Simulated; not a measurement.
**Phonons of Al2Pd (Fm-3m) against volume**

Aim: how the phonons of Al2Pd (Fm-3m) shift with volume, and the thermal expansion that follows.

Main program and level: unnamed code; DFT PBEsol, scalar-relativistic, plane waves, PAW; PAW set soft_1.

### 1. The starting structure

The structure is cubic, space group Fm-3m (No. 225). Conventional cell: a = 5.887 Å, b = 5.887 Å, c = 5.887 Å, α = 90.00°, β = 90.00°, γ = 90.00°. Nearest to Al lie 4 Pd at 2.55 Å. Pd has 8 Al at 2.55 Å nearest. Farther neighbours are not listed.

### 2. Response at finite wavevector

The cell comes from relaxations at this level that are not shown. Stability and thermal properties need the whole zone. Linear response on a 4×4×4 q mesh gives force constants as far as a supercell of that size would.

The input, input.yaml:

```yaml
crystal:
  lattice:
    - [0.0, 2.9433668139, 2.9433668139]
    - [2.9433668139, 0.0, 2.9433668139]
    - [2.9433668139, 2.9433668139, 0.0]
  atoms:
    - { symbol: Al, position: [0.25, 0.25, 0.25] }
    - { symbol: Al, position: [0.75, 0.75, 0.75] }
    - { symbol: Pd, position: [0.0, 0.0, 0.0] }
kpoints:
  mp_grid: { grid: [12, 12, 12] }
hamiltonian:
  xc: pbesol
  pseudopotentials: { kind: paw, paw: { folder: soft_1 }, xc_functional: pbe }
scf:
  occupations: { method: methfessel_paxton, width: 0.2 }
output:
  eigenvalues: true
phonons:
  method: dfpt
  qmesh: [4, 4, 4]
  temperatures: { t_max: 1000, t_step: 50 }
  qpath:
    path:
      - [[0.0, 0.0, 0.0], [0.5, 0.0, 0.5], [0.625, 0.25, 0.625]]
      - [[0.375, 0.375, 0.75], [0.0, 0.0, 0.0], [0.5, 0.5, 0.5], [0.5, 0.25, 0.75], [0.5, 0.0, 0.5]]
    npoints: 10
```

The run is started by

```
$ dft run input.yaml --threads 4 --pin off --max-ram 10240MiB --backend cpu --events-out ev --progress --plain --runs-dir out
```

Numbers of over 12 decimals in the logs are rounded to 6 here.

The program printed:

```text
Warning: phonons: the dynamical matrix that this run interpolates holds no multipole term above the dipole-dipole one, and a site of this crystal is no centre of inversion, so its interpolated transverse optical and acoustic branches and sound speeds can stay off near Gamma, and the density of states and the thermodynamics with them. What a run solves at a wave vector of phonons.qpoints, Gamma apart, where the deck admits one, is free of this, and under fd what a larger phonons.supercell samples
Engine: dft, aarch64-unknown-linux-gnu
Pseudopotentials: kind: paw
Pseudopotential: Al, paw, valence charge 3, recommended cutoff 420 eV (normal), soft_1/Al.paw
Pseudopotential: Pd, paw, valence charge 18, recommended cutoff 420 eV (normal), soft_1/Pd.paw
Functional definition: PBEsol
  exchange = pbesol_x
  correlation = pbesol_c
Crystal: 3 atoms, lattice volume = 50.999 Å³
Basis set: ecut = 420 eV, 965 PW (Γ), exchange–correlation on 60×60×60 points (8 copies of the dense FFT grid, shifted against one another)
Bands: 16, of which v1, the nominal top of the filled ones, is band 12 counted from 1 (11 counted from 0)
Symmetry: 48 space group operations
k-points: 72 of 1728
Non-local potential: Al, projectors of the file, l = 0: 2, l = 1: 2, l = 2: 1
Non-local potential: Pd, projectors of the file, l = 0: 2, l = 1: 2, l = 2: 2, l = 3: 1
PAW form: soft (Blöchl's): semilocal exchange-correlation on the pseudo side does not see the compensation charge
PAW frozen core: Al, regenerated for the run's functional, and the local potential with it (the file was generated under x = pbe(κ = 0.804, μ = 0.219515), c = pbe(β = 0.066725))
PAW frozen core: Pd, regenerated for the run's functional, and the local potential with it (the file was generated under x = pbe(κ = 0.804, μ = 0.219515), c = pbe(β = 0.066725))
PAW one-centre angular grid: Al, 110 points (default); XC on 64 Gauss nodes
PAW one-centre angular grid: Pd, 590 points (default); XC on 64 Gauss nodes
Initial density: superposition of atomic densities (chi_scale 0.1, normalization cell, long waves kept (reshape's long-wave potential 0.00 eV rms))
Initial wavefunctions: pseudopotential atomic-orbital guess
Functional: x = pbesol(κ = 0.804, μ = 0.123457), c = pbesol(β = 0.046)
SCF iter   1: F=—  HF=-7962.576103 eV  |F-HF|=—  |Δ(HF+E_count)|=         —  Δρ=2.06e-1  dr2=3.06e1  ethr=3.10e-3  ⟨swp⟩=5.1  Hψ=5792  notcnv=0
preconditioner: auto → Kerker (q_TF=auto, 2.406 Å⁻¹)  [metal: Δε(μ)=0.036 eV  Ē_g=7.025 eV  σ=0.200 eV  W_gap=0.15  n_scr=14 (ndim 8)  ℏωp=20.8 eV  f_vac=0.000  D(μ)=2.28/eV (n_scr^D=14)]
SCF iter   2: F=—  HF=-7958.678882 eV  |F-HF|=—  |Δ(HF+E_count)|=    3.90e0  S|Δr|=    0.00e0  Δρ=8.51e-2  dr2=5.72e0  ethr=3.10e-3  ⟨swp⟩=2.3  Hψ=2879  notcnv=0  defer=15
SCF iter   3: F=—  HF=-7957.705137 eV  |F-HF|=—  |Δ(HF+E_count)|=   9.74e-1  S|Δr|=    0.00e0  Δρ=1.81e-2  dr2=2.98e-1  ethr=3.10e-3  ⟨swp⟩=2.2  Hψ=2346  notcnv=0  defer=17
SCF iter   4: F=—  HF=-7957.636040 eV  |F-HF|=—  |Δ(HF+E_count)|=   6.91e-2  S|Δr|=    0.00e0  Δρ=2.84e-3  dr2=4.42e-3  ethr=1.24e-3  ⟨swp⟩=1.3  Hψ=1749  notcnv=0  defer=15
SCF iter   5: F=—  HF=-7957.634962 eV  |F-HF|=—  |Δ(HF+E_count)|=   1.08e-3  S|Δr|=    0.00e0  Δρ=6.46e-4  dr2=4.60e-4  ethr=1.84e-5  ⟨swp⟩=1.9  Hψ=1582  notcnv=0  defer=15
SCF iter   6: F=—  HF=-7957.634852 eV  |F-HF|=—  |Δ(HF+E_count)|=   1.10e-4  S|Δr|=    0.00e0  Δρ=2.19e-4  dr2=2.84e-5  ethr=1.92e-6  ⟨swp⟩=2.4  Hψ=1770  notcnv=0  defer=17
SCF iter   7: F=—  HF=-7957.634857 eV  |F-HF|=—  |Δ(HF+E_count)|=   5.50e-6  S|Δr|=    0.00e0  Δρ=5.75e-5  dr2=2.98e-6  ethr=1.18e-7  ⟨swp⟩=2.1  Hψ=1706  notcnv=0  defer=17
SCF iter   8: F=—  HF=-7957.634857 eV  |F-HF|=—  |Δ(HF+E_count)|=   4.14e-7  S|Δr|=    0.00e0  Δρ=1.32e-5  dr2=1.33e-7  ethr=1.24e-8  ⟨swp⟩=2.0  Hψ=1586  notcnv=0  defer=17
SCF iter   9: F=—  HF=-7957.634857 eV  |F-HF|=—  |Δ(HF+E_count)|=   1.52e-7  S|Δr|=    0.00e0  Δρ=1.82e-6  dr2=1.11e-9  ethr=5.54e-10  ⟨swp⟩=2.0  Hψ=1677  notcnv=0  defer=17
SCF iter  10: F=—  HF=-7957.634857 eV  |F-HF|=—  |Δ(HF+E_count)|=  7.82e-11  S|Δr|=    0.00e0  Δρ=2.80e-7  dr2=3.21e-11  ethr=4.63e-12  ⟨swp⟩=2.4  Hψ=1714  notcnv=0  defer=17
SCF iter  11: F=-7957.634857 eV  HF=-7957.634857 eV  |F-HF|=3.64e-12  |Δ(HF+E_count)|=  1.73e-11  S|Δr|=    0.00e0  Δρ=4.59e-8  dr2=7.70e-13  ethr=1.00e-12  ⟨swp⟩=6.0  Hψ=4742  notcnv=0
the search or the solves at the SCF's close seem to have found levels that the self-consistency loop had missed (the run counts 1). By its estimate they hold under 1e-12 electrons; where the run keeps them, the occupations were computed again with them
SCF 1 converged in 11 iterations: F = -7957.634857 eV  dr2 = 7.70e-13
  greatest PAW one-centre occupation: 0.999 electrons in one spin orbital (limit 2), on the Pd atom at site 2 (counted from 0), in its partial waves of l = 0
Initial density: read from a saved state, or passed on in memory by an earlier SCF of this step, an earlier step, the calling program or the single point that the run made first
iter 1 solved again at ethr=1.23e-8 eV; its pass at ethr=3.10e-3 eV (dr2=2.95e-6 eV) is discarded
SCF iter   1: F=—  HF=-7957.634855 eV  |F-HF|=—  |Δ(HF+E_count)|=         —  Δρ=9.54e-8  dr2=4.74e-12  ethr=1.23e-8  ⟨swp⟩=4.0  Hψ=9241  notcnv=0
eigensolver tolerance schedule: the retry pair's looser diagonalisation over-reported the residual by 621456.81 of it (diagonalisation noise at an unbounded share of the residual, at the tolerance the schedule requests for it); recorded, not acted on — ethr = c·dr2/N_el stays at c = 1.0e-1
preconditioner: auto → Kerker (q_TF=auto, 2.406 Å⁻¹)  [metal: Δε(μ)=0.016 eV  Ē_g=8.001 eV  σ=0.200 eV  W_gap=0.07  n_scr=14 (ndim 8)  ℏωp=20.8 eV  f_vac=0.000  D(μ)=1.41/eV (n_scr^D=14)]
SCF iter   2: F=—  HF=-7957.634857 eV  |F-HF|=—  |Δ(HF+E_count)|=   1.73e-6  S|Δr|=    0.00e0  Δρ=4.40e-8  dr2=5.84e-13  ethr=1.00e-12  ⟨swp⟩=5.9  Hψ=4803  notcnv=0
SCF iter   3: F=-7957.634857 eV  HF=-7957.634857 eV  |F-HF|=0.00e0  |Δ(HF+E_count)|=  2.73e-12  S|Δr|=    0.00e0  Δρ=2.64e-8  dr2=2.53e-13  ethr=1.00e-12  ⟨swp⟩=1.0  Hψ=2605  notcnv=0
SCF 2 converged in 3 iterations: F = -7957.634857 eV  dr2 = 2.53e-13
phonons: the bands overlap, so this run is a metal and interpolates without the dipole-dipole term. If the crystal is really an insulator or semiconductor, its LO-TO splitting is missing
NSCF: frozen V_eff on 72 k-points
WARN: eigensolver did not converge in 9 slots of this pass, the one above among them; of largest residual over every band (k=66): 1 band(s) unlocked (lowest unlocked band 15, counted from 0; max residual 3.53e-2 eV among the unlocked bands, 3.53e-2 eV over every band); of lowest unlocked band (k=7): band 15
NSCF: frozen V_eff on 163 k-points
DFPT response loops at q = (0, 0, 0) (fractional): preconditioner auto → Kerker (q_TF=auto, 2.406 Å⁻¹) (partly filled bands, converged f_vac=0.000); β = 1.00, the filter's whole step (`scf.mixing.beta` (0.50) is not read by the response loops under this deck's `scf.mixing.preconditioner`; to damp them name `kerker` or `kerker_dos`, under which they read `scf.mixing.beta`, and type it under 1.00, their step now; both keys bind the ground state too); Broyden in place of MSR1
NSCF: frozen V_eff on 1872 k-points
DFPT response loops at q = (0, 0, 0.25) (fractional): mixed as the last ones told, above
NSCF: frozen V_eff on 952 k-points
DFPT response loops at q = (0, 0, -0.5) (fractional): mixed as the last ones told, above
NSCF: frozen V_eff on 1020 k-points
DFPT response loops at q = (0, 0.25, 0.25) (fractional): mixed as the last ones told, above
NSCF: frozen V_eff on 3456 k-points
DFPT response loops at q = (0, 0.25, -0.5) (fractional): mixed as the last ones told, above
NSCF: frozen V_eff on 1872 k-points
DFPT response loops at q = (0, 0.25, -0.25) (fractional): mixed as the last ones told, above
NSCF: frozen V_eff on 560 k-points
DFPT response loops at q = (0, -0.5, -0.5) (fractional): mixed as the last ones told, above
NSCF: frozen V_eff on 1020 k-points
DFPT response loops at q = (0.25, -0.5, -0.25) (fractional): mixed as the last ones told, above
SCF converged after 11 iterations
Stability not checked: this state was not tested for a lower state beside it, because cold or Methfessel-Paxton smearing, or corrected tetrahedra, fill the levels in a way that the test cannot read (fill_not_monotonic; see scf.lower_state_search)
Free energy (F): -7957.634857 eV
Harris-Foulkes:  -7957.634857 eV  (|F-HF|=3.64e-12)
Internal energy: -7957.631871 eV  (E = F + TS)
E sigma→0 (E₀):  -7957.634110 eV
Entropy (-TS):   -0.002986 eV (-0.995 meV/atom)
Fermi energy:    10.443479 eV
--- Per-component energies (eV) ---
  E_band       = -292.110559
  E_kinetic    = 495.823904
  E_local      = -3126.362548  (includes V_loc(G=0)·N_el)
  E_nonlocal   = 389.505441
  E_hartree    = 1308.577681
  E_xc         = -214.205145
  E_vxc        = -235.762158  (∫ρ·V_xc dr)
  E_paw        = -4657.681157  (= ΣΔE_a)
  E_vpaw       = -432.470822  (= ΣTr[D̂ρ^β])
  E_aug_tail   = 0.000219  (compensation charges beyond the density's cutoff)
  E_ewald      = -2153.631070
  E_core_change = 0.340803  (= ΣΔE_core)
  E_smearing   = -0.002986  (= −TS)
  E_closure    = -0.000000  (closes the sum)
  Σ components = -7957.634857   (vs F -7957.634857, Δ=0.00e0)
--- Band table (eV; the first three rows and the last of 72) ---
  k-point 0: bands = [... 8 lower, 6.6872, 6.6872, 13.6798, 14.4357, 14.4357, 14.4357, 15.0071, 15.0071]
  k-point 1: bands = [... 8 lower, 6.6783, 6.6783, 12.8662, 13.9193, 13.9611, 13.9611, 15.5489, 15.5489]
  k-point 2: bands = [... 8 lower, 6.6635, 6.6635, 11.2117, 13.3262, 13.3262, 14.1176, 15.8827, 15.8827]
  k-point 71: bands = [... 8 lower, 6.5894, 7.3145, 7.5598, 7.5598, 9.2426, 15.2906, 15.2906, 16.4393]
--- Phonons (Γ-DFPT): 2 representative perturbations + reference (Σ response iterations 6) ---
  ASR residual: 6.685e-5 → 0.000e0 eV/Å²; symmetrization residual: 2.800e-6 eV/Å²
  ASR residual per site (eV/Å²): 3.74e-6 3.74e-6 6.68e-5
  Γ frequencies (cm⁻¹): 0.00 0.00 0.00 242.41 242.41 242.41 278.69 278.69 278.69
--- Phonons (arbitrary-q DFPT): 8 irreducible q on the 4×4×4 mesh ---
  q = [0.0000, 0.0000, 0.0000] (star 1, of the zone-centre solve; hermiticity 7.24e-7, symmetrization 1.73e-12): -0.00 -0.00 0.00 242.41 242.41 242.41 278.69 278.69 278.69
  q = [0.0000, 0.0000, 0.2500] (star 8, 2 solved perturbations on 936 of 1728 k-point pairs; hermiticity 1.22e-6, symmetrization 1.32e-12): 57.21 57.21 117.48 237.03 246.57 246.57 273.00 273.00 274.71
  q = [0.0000, 0.0000, -0.5000] (star 4, 2 solved perturbations on 476 of 1728 k-point pairs; hermiticity 7.22e-7, symmetrization 6.46e-13): 84.32 84.32 157.75 254.25 254.25 254.49 256.58 265.66 265.66
  q = [0.0000, 0.2500, 0.2500] (star 6, 4 solved perturbations in 1608 linear systems a pass and spin channel, the states on 510 of 1728 k-point pairs; hermiticity 1.44e-6, symmetrization 3.35e-13): 76.01 76.01 124.47 230.16 230.24 230.24 263.53 292.51 292.51
  q = [0.0000, 0.2500, -0.5000] (star 24, 4 solved perturbations in 5328 linear systems a pass and spin channel, the states on 1728 of 1728 k-point pairs; hermiticity 8.95e-7, symmetrization 1.08e-12): 95.90 102.00 147.14 211.88 229.40 235.15 285.44 286.47 294.46
  q = [0.0000, 0.2500, -0.2500] (star 12, 4 solved perturbations in 2892 linear systems a pass and spin channel, the states on 936 of 1728 k-point pairs; hermiticity 8.03e-7, symmetrization 5.23e-13): 77.62 98.26 139.58 215.11 249.03 255.52 265.11 266.80 302.88
  q = [0.0000, -0.5000, -0.5000] (star 3, 4 solved perturbations in 886 linear systems a pass and spin channel, the states on 280 of 1728 k-point pairs; hermiticity 1.07e-6, symmetrization 6.50e-13): 123.48 123.48 166.24 197.86 215.78 215.78 296.32 298.42 298.42
  q = [0.2500, -0.5000, -0.2500] (star 6, 4 solved perturbations in 1544 linear systems a pass and spin channel, the states on 510 of 1728 k-point pairs; hermiticity 1.06e-6, symmetrization 7.30e-13): 90.85 133.08 133.08 198.10 213.52 262.23 262.23 299.38 314.42
  sum rule: each row above includes the acoustic sum rule's correction from the zone centre's row sums; it moved no ω² by more than (0.41 cm⁻¹)²
  mesh force constants: q→R imaginary residual 3.30e-18; ASR residual 6.685e-5 → 0.000e0 eV/Å²; symmetrization residual 5.329e-15 eV/Å²
  interpolated dispersion: 62 rows × 9 modes
  density of states and harmonic sums: on the 20×20×20 q-mesh, interpolated from the force constants of a 4×4×4 supercell (no non-analytic term)
  largest difference from the sums on the solved wave vectors: F 1.39e-2 eV, S 1.79e-5 and C_V 4.01e-6 eV/K
  zero-point energy: 0.115536 eV/cell   skipped modes (ω ≤ 0): 3   left out of the sums: 4.17e-5 of the cell's modes: C_V's classical limit lies that fraction below 3 k_B per atom; for a crystal, a wire or a layer, F and S can be off by more, and a phonons.interpolated_qmesh denser along its periods is the remedy for the sampling
```

The job ended after 5.1 min (4 threads of Arm Neoverse V2, shared host; peak memory 3 GiB).

Reading the cycles: dr2 is the Hartree energy of the density residual (eV), the measure of convergence; HF is the Harris–Foulkes estimate of the energy, which meets the free energy F at convergence.

Numbers from this step:

| Item | Value |
| --- | --- |
| volume per atom | 17.00 Å³ |
| gap on the k-mesh | 0 eV |
| sum-rule residual before enforcement | 6.68e-5 eV/Å² |
| lowest frequency on the path | 0 cm⁻¹ |
| point group | m-3m |
| highest frequency on the path or at a solved wavevector | 314.4 cm⁻¹ |
| mean frequency | 207.1 cm⁻¹ |
| Debye temperature (second moment) | 411 K |
| logarithmic mean frequency | 187.6 cm⁻¹ |
| highest optical mode at the zone centre (no LO-TO term) | 278.7 cm⁻¹ |
| lowest optical zone-centre mode | 242.4 cm⁻¹ |
| lowest mode on the q mesh (acoustic modes at Γ apart) | 57.21 cm⁻¹ |
| zero-point energy per atom | 38.51 meV |
| heat capacity at 300 K | 22.77 J/(mol atoms K) |
| vibrational entropy at 300 K | 28.71 J/(mol atoms K) |
| edges of the widest gap between branches, on path and mesh | 166.2, 197.4 cm⁻¹ |

Frequencies (cm⁻¹) solved at each irreducible wavevector; negative means imaginary. Frequencies by wavevector, by row:

| q in reciprocal lattice units | star | mode 1 | mode 2 | mode 3 | mode 4 | mode 5 | mode 6 | mode 7 | mode 8 | mode 9 |
| --- | --- | --- | --- | --- | --- | --- | --- | --- | --- | --- |
| 0 0 0 | 1 | 0 | 0 | 0 | 242.4 | 242.4 | 242.4 | 278.7 | 278.7 | 278.7 |
| 0 0 0.25 | 8 | 57.2 | 57.2 | 117.5 | 237 | 246.6 | 246.6 | 273 | 273 | 274.7 |
| 0 0 -0.5 | 4 | 84.3 | 84.3 | 157.8 | 254.2 | 254.2 | 254.5 | 256.6 | 265.7 | 265.7 |
| 0 0.25 0.25 | 6 | 76 | 76 | 124.5 | 230.2 | 230.2 | 230.2 | 263.5 | 292.5 | 292.5 |
| 0 0.25 -0.5 | 24 | 95.9 | 102 | 147.1 | 211.9 | 229.4 | 235.2 | 285.4 | 286.5 | 294.5 |
| 0 0.25 -0.25 | 12 | 77.6 | 98.3 | 139.6 | 215.1 | 249 | 255.5 | 265.1 | 266.8 | 302.9 |
| 0 -0.5 -0.5 | 3 | 123.5 | 123.5 | 166.2 | 197.9 | 215.8 | 215.8 | 296.3 | 298.4 | 298.4 |
| 0.25 -0.5 -0.25 | 6 | 90.8 | 133.1 | 133.1 | 198.1 | 213.5 | 262.2 | 262.2 | 299.4 | 314.4 |

Symmetry leaves 8 wavevectors to solve. The lowest mode among them, the acoustic zeros apart, lies at q = (0, 0, 0.25) and is real, 57.2 cm⁻¹.

### 3. Relaxing at another volume, volume ratio 0.97

The volume is scaled by 0.97 and held; symmetry leaves nothing to relax, so this is a single point. The modes can then be followed against volume.

input.yaml, the sections that differ from step 2:

```yaml
crystal:
  lattice:
    - [0.0, 2.9136338031, 2.9136338031]
    - [2.9136338031, 0.0, 2.9136338031]
    - [2.9136338031, 2.9136338031, 0.0]
  atoms:
    - { symbol: Al, position: [0.25, 0.25, 0.25] }
    - { symbol: Al, position: [0.75, 0.75, 0.75] }
    - { symbol: Pd, position: [0.0, 0.0, 0.0] }
output:
  forces: true
  stress: true
  eigenvalues: true
# kpoints, hamiltonian, scf: as in step 2
# phonons: removed
```

The program printed:

```text
[...]
Crystal: 3 atoms, lattice volume = 49.469 Å³
Basis set: ecut = 420 eV, 941 PW (Γ), exchange–correlation on 60×60×60 points (8 copies of the dense FFT grid, shifted against one another)
Bands: 16, of which v1, the nominal top of the filled ones, is band 12 counted from 1 (11 counted from 0)
Symmetry: 48 space group operations
[...]
k-points: 72 of 1728
[...]
--- Band table (eV; the first three rows and the last of 72) ---
  k-point 0: bands = [... 8 lower, 6.9978, 6.9978, 14.3745, 14.8982, 14.8982, 14.8982, 15.5920, 15.5920]
  k-point 1: bands = [... 8 lower, 6.9885, 6.9885, 13.3872, 14.4529, 14.4529, 14.5573, 16.1097, 16.1097]
  k-point 2: bands = [... 8 lower, 6.9733, 6.9733, 11.6816, 13.8178, 13.8178, 14.7615, 16.4516, 16.4516]
  k-point 71: bands = [... 8 lower, 6.9083, 7.6688, 7.9358, 7.9358, 9.6533, 15.8630, 15.8630, 16.9327]
[key lines of the parts left out:]
SCF converged after 9 iterations
Free energy (F): -7957.616787 eV
Fermi energy:    10.887343 eV
P = ⅓ Tr σ = 3.8893 GPa (38.893 kbar)
```

Elapsed: 1 s, on 4 threads; peak memory 0.35 GiB.

Numbers from this step:

```yaml
pressure: 3.889 GPa
volume_per_atom: 16.49 Å³
```

The run ends at a pressure of 3.89 GPa.

(Continued in part 2 of 2.)

[Logs are printed without paths, hosts, clocks, repeated set-up lines and the standing remarks that a program may print on its own settings, such as how far it seeks lower states.]

[Hosts, paths, dates, database ids (printed as entryN), source tags and the programs' standing remarks are cut or masked in the printed files.]
